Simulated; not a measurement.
# The I–V curve of a HfB2/SiC/HfB2 junction, part 2 of 5

What current flows through HfB2/SiC/HfB2, and is the curve linear and symmetric? Both electrodes are HfB2 AlB2(0001); the barrier is SiC zinc blende(111) (whole bilayers). In the first transport cell, after relaxation, the nearest pair of electrode and barrier is Hf–C at 2.19 Å, along the normal, at the lower face and Hf–Si at 2.87 Å, along the normal, at the upper one. All share a net of side 3.15 Å, which strains the lower electrode by +0.0 % and the barrier by +1.7 %, against typed lattice constants near PBE's. The first steps treat the bulk electrodes alone.

PBE DFT, plane waves, PAW files (the session's first sound run).

So far: The structure; Layer spacing of the electrode.

### Step 3. Relaxation

System of this step: HfB2/SiC/HfB2. The cell holds 18 atoms: 8 B, 4 Hf, 3 C and 3 Si. Its edges and angles: a = 3.150 Å, b = 3.150 Å, c = 37.562 Å, α = 90.0°, β = 90.0°, γ = 120.0°. Vacuum lies along c.

Tunnelling depends exponentially on distance, so the interfaces are relaxed first. A short slab in vacuum serves: only the barrier and the layers next to it are taken over, and later cells can add or drop layers in the barrier's middle. The dipole correction removes the field that unlike faces would set up across the vacuum.

File input.yaml:

```yaml
crystal:
  lattice:
    - [3.15, 0.0, 0.0]
    - [-1.575, 2.7279800219, 0.0]
    - [0.0, 0.0, 37.5617940727]
  atoms:
    - { symbol: B, position: [0.33333333, 0.66666667, 0.212982372] }
    - { symbol: B, position: [0.66666667, 0.33333333, 0.212982372] }
    - { symbol: Hf, position: [0.0, 0.0, 0.259439152] }
    - { symbol: B, position: [0.33333333, 0.66666667, 0.3058959319] }
    - { symbol: B, position: [0.66666667, 0.33333333, 0.3058959319] }
    - { symbol: Hf, position: [0.0, 0.0, 0.3523527118] }
    - { symbol: C, position: [0.0, 0.0, 0.4205070708] }
    - { symbol: Si, position: [0.33333333, 0.66666667, 0.4371368352] }
    - { symbol: C, position: [0.33333333, 0.66666667, 0.4870261284] }
    - { symbol: Si, position: [0.66666667, 0.33333333, 0.5036558928] }
    - { symbol: C, position: [0.66666667, 0.33333333, 0.553545186] }
    - { symbol: Si, position: [0.0, 0.0, 0.5701749504] }
    - { symbol: Hf, position: [0.0, 0.0, 0.6476472882] }
    - { symbol: B, position: [0.33333333, 0.66666667, 0.6941040681] }
    - { symbol: B, position: [0.66666667, 0.33333333, 0.6941040681] }
    - { symbol: Hf, position: [0.0, 0.0, 0.740560848] }
    - { symbol: B, position: [0.33333333, 0.66666667, 0.787017628] }
    - { symbol: B, position: [0.66666667, 0.33333333, 0.787017628] }
kpoints:
  mp_grid: { grid: [8, 8, 1] }
scf:
  occupations: { method: fermi_dirac, width: 0.1 }
  max_iter: 150
hamiltonian:
  xc: pbe
efield:
  axis: 3
  dipole_correction: true
relax:
  f_tol: 0.04
  max_steps: 60
output:
  forces: true
```

Started as:

```sh
dft run input.yaml --threads 8 --pin off --max-ram 16384MiB --backend cpu --events-out ev --progress --plain --runs-dir out
```

Numbers of over 12 decimals in the logs are rounded to 6 here.

What it wrote:

```text
[...]
Crystal: 18 atoms, lattice volume = 322.774 Å³
Basis set: ecut = 420 eV, 6269 PW (Γ), exchange–correlation on 48×48×512 points (8 copies of the dense FFT grid, shifted against one another)
Bands: 94, of which v1, the nominal top of the filled ones, is band 76 counted from 1 (75 counted from 0)
Symmetry: 6 space group operations
[...]
k-points: 10 of 64 (time reversal used)
[...]
SCF iter   1: F=—  HF=-66797.911144 eV  |F-HF|=—  |Δ(HF+E_count)|=         —  Δρ=1.21e-2  dr2=2.73e1  ethr=1.77e-3  p=0.012 e·Å  D=6.46e-3 V/Å  ΔV_dip=-0.24 eV  dr2_dipole=9.54e-1  V_vac-E_F(+/−)=5.79/6.03 eV  ⟨swp⟩=7.3  Hψ=4373  notcnv=0  defer=38
efield: sawtooth ramp at fractional position 0.9500 (placed from the atoms, in the widest stretch of the axis that holds none; the zero of the levels goes with the place), width 0.1000; the density the first Hamiltonian is built on has a dipole p = 0.012 e·Å; the dipole correction subtracts the counter field D = 6.46e-3 V/Å, which shifts the + side's vacuum level by -0.24 eV against the − side's; the planar-averaged density in the ramp window peaks in size at 1.2e-4 e/Å³
[...]
SCF iter   2: F=—  HF=-66797.608299 eV  |F-HF|=—  |Δ(HF+E_count)|=   3.03e-1  Δρ=5.72e-3  dr2=7.30e0  ethr=1.77e-3  p=-0.010 e·Å  D=-5.75e-3 V/Å  ΔV_dip=0.22 eV  dr2_dipole=8.20e0  V_vac-E_F(+/−)=6.40/6.19 eV  ⟨swp⟩=2.5  Hψ=1203  notcnv=0  defer=56
[...]
SCF iter   7: F=-66797.545601 eV  HF=-66797.545616 eV  |F-HF|=1.54e-5  |Δ(HF+E_count)|=   5.11e-6  Δρ=2.55e-5  dr2=1.61e-5  ethr=2.63e-8  p=0.001 e·Å  D=4.92e-4 V/Å  ΔV_dip=-0.02 eV  dr2_dipole=8.03e-7  V_vac-E_F(+/−)=6.22/6.24 eV  ⟨swp⟩=5.4  Hψ=3769  notcnv=0
SCF 1 converged in 7 iterations: F = -66797.545601 eV  dr2 = 1.61e-5
[...]
relax step   1: F+E_penalty+E_count = -66797.54560068 eV  Δ(F+E_penalty+E_count) = +0.000e0 eV  max|allowed force component| = 1.791e0 eV/Å  Δτ_max = 0.0000 Å  (7 SCF iters, dr2 threshold 4.00e-5 eV, accepted)
[...]
SCF iter   1: F=—  HF=-66798.317875 eV  |F-HF|=—  |Δ(HF+E_count)|=         —  Δρ=1.37e-2  dr2=2.41e0  ethr=1.53e-3  p=0.001 e·Å  D=4.92e-4 V/Å  ΔV_dip=-0.02 eV  dr2_dipole=5.30e-1  V_vac-E_F(+/−)=6.17/6.19 eV  ⟨swp⟩=1.1  Hψ=3568  notcnv=0  defer=44
efield: sawtooth ramp at fractional position 0.9500 (handed on by an earlier solve), width 0.1000; the density the first Hamiltonian is built on has a dipole p = 0.001 e·Å; the dipole correction subtracts the counter field D = 4.92e-4 V/Å, which shifts the + side's vacuum level by -0.02 eV against the − side's; the planar-averaged density in the ramp window peaks in size at 3.0e-7 e/Å³
[...]
SCF iter   2: F=—  HF=-66798.172660 eV  |F-HF|=—  |Δ(HF+E_count)|=   1.45e-1  Δρ=8.19e-3  dr2=4.82e-1  ethr=1.53e-3  p=-0.002 e·Å  D=-1.15e-3 V/Å  ΔV_dip=0.04 eV  dr2_dipole=2.04e-4  V_vac-E_F(+/−)=6.10/6.06 eV  ⟨swp⟩=2.9  Hψ=1580  notcnv=0  defer=44
[...]
SCF iter   7: F=-66798.065618 eV  HF=-66798.065652 eV  |F-HF|=3.43e-5  |Δ(HF+E_count)|=   6.04e-5  Δρ=5.24e-5  dr2=4.27e-5  ethr=6.58e-8  p=-0.001 e·Å  D=-3.55e-4 V/Å  ΔV_dip=0.01 eV  dr2_dipole=2.30e-9  V_vac-E_F(+/−)=6.06/6.04 eV  ⟨swp⟩=4.3  Hψ=4425  notcnv=0
SCF 2 converged in 7 iterations: F = -66798.065618 eV  dr2 = 4.27e-5
[...]
relax step   2: F+E_penalty+E_count = -66798.06561754 eV  Δ(F+E_penalty+E_count) = -5.200e-1 eV  max|allowed force component| = 5.374e-1 eV/Å  Δτ_max = 0.1944 Å  (7 SCF iters, dr2 threshold 1.00e-4 eV, accepted)
[...]
SCF iter   8: F=-66798.181625 eV  HF=-66798.181624 eV  |F-HF|=9.37e-7  |Δ(HF+E_count)|=   1.03e-6  Δρ=3.39e-5  dr2=5.02e-6  ethr=1.19e-8  p=0.000 e·Å  D=9.67e-5 V/Å  ΔV_dip=-0.00 eV  dr2_dipole=2.72e-8  V_vac-E_F(+/−)=6.02/6.02 eV  ⟨swp⟩=5.0  Hψ=4351  notcnv=0
SCF 3 converged in 8 iterations: F = -66798.181625 eV  dr2 = 5.02e-6
relax step   3: F+E_penalty+E_count = -66798.18162536 eV  Δ(F+E_penalty+E_count) = -1.160e-1 eV  max|allowed force component| = 4.402e-1 eV/Å  Δτ_max = 0.1999 Å  (8 SCF iters, dr2 threshold 1.81e-5 eV, accepted)
[...]
relax step   4: F+E_penalty+E_count = -66798.20273732 eV  Δ(F+E_penalty+E_count) = -2.111e-2 eV  max|allowed force component| = 1.156e-1 eV/Å  Δτ_max = 0.1120 Å  (8 SCF iters, dr2 threshold 1.75e-5 eV, accepted)
SCF iter   1: F=—  HF=-66798.207838 eV  |F-HF|=—  |Δ(HF+E_count)|=         —  Δρ=1.52e-3  dr2=1.28e-1  ethr=6.47e-4  p=-0.001 e·Å  D=-3.63e-4 V/Å  ΔV_dip=0.01 eV  dr2_dipole=6.55e-3  V_vac-E_F(+/−)=6.03/6.01 eV  ⟨swp⟩=2.0  Hψ=1277  notcnv=0  defer=60
[...]
SCF iter   8: F=-66798.204796 eV  HF=-66798.204796 eV  |F-HF|=1.28e-8  |Δ(HF+E_count)|=   8.83e-8  Δρ=2.75e-6  dr2=5.29e-8  ethr=6.58e-11  p=-0.000 e·Å  D=-1.66e-4 V/Å  ΔV_dip=0.01 eV  dr2_dipole=1.30e-9  V_vac-E_F(+/−)=6.02/6.02 eV  ⟨swp⟩=6.0  Hψ=3915  notcnv=0
SCF 5 converged in 8 iterations: F = -66798.204796 eV  dr2 = 5.29e-8
relax step   5: F+E_penalty+E_count = -66798.20479585 eV  Δ(F+E_penalty+E_count) = -2.059e-3 eV  max|allowed force component| = 3.066e-2 eV/Å  Δτ_max = 0.0191 Å  (8 SCF iters, accepted)
SCF converged after 8 iterations
Free energy (F): -66798.204796 eV
[...]
Internal energy: -66797.970379 eV  (E = F + TS)
E sigma→0 (E₀):  -66798.087588 eV
Entropy (-TS):   -0.234416 eV (-13.023 meV/atom)
Fermi energy:    6.712171 eV
Dipole field:    D = -0.000128 V/Å  (p = -0.000228 e·Å, saw-weighted, corrected)
Work function:   Φ+ = 6.0211 eV   Φ− = 6.0163 eV
Levels:          The Fermi level and band energies are counted from a zero that moves with the ramp; work functions are not
[...]
--- Forces (eV/Å), atoms counted from 1 ---
  atom   1  B     -0.00000000     0.00000000    -0.01569612
  atom   2  B      0.00000000    -0.00000000     0.01846449
  atom   3  Hf    -0.00000000     0.00000000    -0.00687614
  atom   4  B     -0.00000000     0.00000000     0.01913047
  atom   5  B      0.00000000    -0.00000000    -0.01669980
  atom   6  Hf    -0.00000000     0.00000000    -0.00103557
  atom   7  C     -0.00000000     0.00000000    -0.00068000
  atom   8  Si     0.00000000    -0.00000000     0.00866516
  atom   9  C     -0.00000000     0.00000000    -0.01627878
  atom  10  Si     0.00000000    -0.00000000     0.00895279
  atom  11  C     -0.00000000     0.00000000    -0.00415470
  atom  12  Si     0.00000000    -0.00000000    -0.01025327
  atom  13  Hf     0.00000000    -0.00000000     0.01169089
  atom  14  B     -0.00000000     0.00000000    -0.03066046
  atom  15  B      0.00000000    -0.00000000     0.03006449
  atom  16  Hf    -0.00000000    -0.00000000     0.00244241
  atom  17  B     -0.00000000     0.00000000     0.00988993
  atom  18  B      0.00000000    -0.00000000    -0.00692412
  max |Σ_I F_I| component: 4.17e-5 eV/Å
--- Relaxed structure (5 steps of the walk, 5 accepted, 0 SCFs on fresh bases) ---
  F+E_penalty+E_count = -66798.20479585 eV   max|allowed force component| = 3.066e-2 eV/Å
  atoms:
    - { symbol: B, position: [0.333333, 0.666667, 0.221977] }
    - { symbol: B, position: [0.666667, 0.333333, 0.221919] }
    - { symbol: Hf, position: [2.5354744394061955e-18, 0, 0.265185] }
    - { symbol: B, position: [0.333333, 0.666667, 0.312586] }
    - { symbol: B, position: [0.666667, 0.333333, 0.312657] }
    - { symbol: Hf, position: [3.1153009592292797e-18, 0, 0.359412] }
    - { symbol: C, position: [-1.2695079898077775e-18, 0, 0.417630] }
    - { symbol: Si, position: [0.333333, 0.666667, 0.432994] }
    - { symbol: C, position: [0.333333, 0.666667, 0.484117] }
    - { symbol: Si, position: [0.666667, 0.333333, 0.500360] }
    - { symbol: C, position: [0.666667, 0.333333, 0.551070] }
    - { symbol: Si, position: [-9.491694589578156e-19, 0, 0.568024] }
    - { symbol: Hf, position: [-1.4345042182117162e-18, 0, 0.644397] }
    - { symbol: B, position: [0.333333, 0.666667, 0.690306] }
    - { symbol: B, position: [0.666667, 0.333333, 0.690091] }
    - { symbol: Hf, position: [-1.3214945009581643e-18, 0, 0.737566] }
    - { symbol: B, position: [0.333333, 0.666667, 0.780871] }
    - { symbol: B, position: [0.666667, 0.333333, 0.780885] }
```

The job ended after 33 s (8 threads of Arm Neoverse N1, shared host; peak memory 1.4 GiB).

The steps of the relaxation:

```csv
step,energy less that of the first step (eV),largest force component (eV/Å)
1,0.0000,1.7905
2,-0.5200,0.5374
3,-0.6360,0.4402
4,-0.6571,0.1156
5,-0.6592,0.0307
```

The run keeps the 6 symmetry operations that it works with, so distortions that break them were not tested.

The atoms that moved most (Å):

```csv
atom,dx,dy,dz,length
B1,0.000,0.000,0.338,0.338
B2,0.000,0.000,0.336,0.336
Hf6,0.000,0.000,0.265,0.265
B5,0.000,0.000,0.254,0.254
B4,0.000,0.000,0.251,0.251
B17,0.000,0.000,-0.231,0.231
B18,0.000,0.000,-0.230,0.230
Hf3,0.000,0.000,0.216,0.216
```

Numbers from this step:

```yaml
free_energy: -66798.2048 eV
fermi_energy: 6.712 eV
work_function_upper_face: 6.021 eV
work_function_lower_face: 6.016 eV
dipole_moment: -2.28e-4 e·Å
dipole_field: -1.28e-4 V/Å
```

The largest force component on a free atom ends at 0.031 eV/Å. The work functions of the outer faces are 6.02 and 6.02 eV.

(Continued in part 3 of 5.)

[Logs are printed without paths, hosts, clocks, repeated set-up lines and the standing remarks that a program may print on its own settings, such as how far it seeks lower states.]

[Hosts, paths, dates, database ids (printed as entryN), source tags and the programs' standing remarks are cut or masked in the printed files.]
